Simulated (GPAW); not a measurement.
# Calculated records

**The basis that the transmission of a Mo chain with one Si atom in line needs**

The cell holds 15 atoms: 14 Mo and 1 Si. Cell: a = 9.000 Å, b = 9.000 Å, c = 33.653 Å, α = 90.0°, β = 90.0°, γ = 90.0°. Regions: left lead, 7 atoms (7 Mo); channel, 1 atom (1 Si); right lead, 7 atoms (7 Mo). Vacuum lies along a and b. The structure is stacked along c, and the current runs across the ab planes.

```yaml
method: GPAW LCAO, PAW setups; Landauer transmission from Green's functions with principal layers (ASE), zero bias (and 1 further level or step)
program: GPAW 26.7.0
settings_of_one_run: DZP basis, PBE, grid spacing 0.2 Å, smearing width 0.1 eV, energies (-2, 2, 0.05) eV, broadening 0.0001 eV, 1×1×3 SCF mesh, 10 k-points along the leads, period 11.25 Å, temperature 300 K, bias (0.1, 0.2, 0.5, 1, 1.5, 2) V
cost: 6 runs, 13 min in all on 1 thread of Arm Neoverse V2, shared host (the runs of this entry)
notes: The geometry was built from estimated bond lengths and not relaxed, so the numbers describe this model structure. The run had no spin polarisation, so a magnetic state, which chains and small molecules with open shells often have, wasn’t tested. The currents use the zero-bias T(E) throughout, which holds only while the bias is small against the distance to the nearest feature.
conductance: 2.84 G₀
transmission_at_the_fermi_level_mean_of_the_spins: 2.84
thermopower: about 0 (under 1.5 μV/K)
```

In the dzp basis the junction conducts 2.84 G₀ at 300 K, with T = 2.84 a spin at the Fermi level; the sz basis reaches that conductance within 10 %. At the Fermi level the three most open eigenchannels pass 0.97, 0.97 and 0.88.

[Logs are printed without paths, hosts, clocks, repeated set-up lines and the standing remarks that a program may print on its own settings, such as how far it seeks lower states.]

[Hosts, paths, dates, database ids (printed as entryN), source tags and the programs' standing remarks are cut or masked in the printed files.]
